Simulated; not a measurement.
Entries from a set of simulations; values are calculated unless marked as measured.

```
Pd-Pt-Pd stack of (111) layers: electron–phonon coupling and resistivity
1.0
     2.72379    0.00000    0.00000
    -1.36190    2.35887    0.00000
     0.00000    0.00000   32.85285
Pd Pt
2 1
Direct
  0.00000 0.00000 0.16465
  0.66667 0.33333 0.30796
  0.33333 0.66667 0.23630
# method: DFT PBE, scalar-relativistic, plane waves, PAW
# program: unnamed code
# settings of one run: cutoff 420 eV, 18×18×1 k-mesh, Methfessel-Paxton occupations, smearing width 0.2 eV, 24×24×1 scattering mesh, 6×6×1 q-mesh
# cost: 7 runs, 42 min in all on 4 threads of Arm Neoverse V2, shared host (the runs of this entry)
# notes: Values taken over the cell’s volume include its vacuum. The program’s warnings: symmetry narrowed by fft grid. No spin–orbit coupling, which matters for Pt. The structure is a hand-built model. In the run quoted no mode is imaginary at the wavevectors of the 6×6×1 mesh; wavevectors off that mesh are interpolated. Only scattering by harmonic phonons counts; impurities, grain boundaries and thermal expansion are left out. The structure was built by hand as an ordered model, and its stability against other phases was not tested.
# run: PBE, q 6×6×1, k 18×18×1, scattering 24×24×1
# coupling constant λ: 0.348
# log mean phonon energy ħω_log: 9.12 meV
# states at the Fermi level: 1.84 states/eV/spin/cell
# sheet resistance at 300 K: 111 Ω per square
# change between its two finest scattering meshes: λ 13 %
# time of that run: 32 min
```

[Logs are printed without paths, hosts, clocks, repeated set-up lines and the standing remarks that a program may print on its own settings, such as how far it seeks lower states.]

[Hosts, paths, dates, database ids (printed as entryN), source tags and the programs' standing remarks are cut or masked in the printed files.]
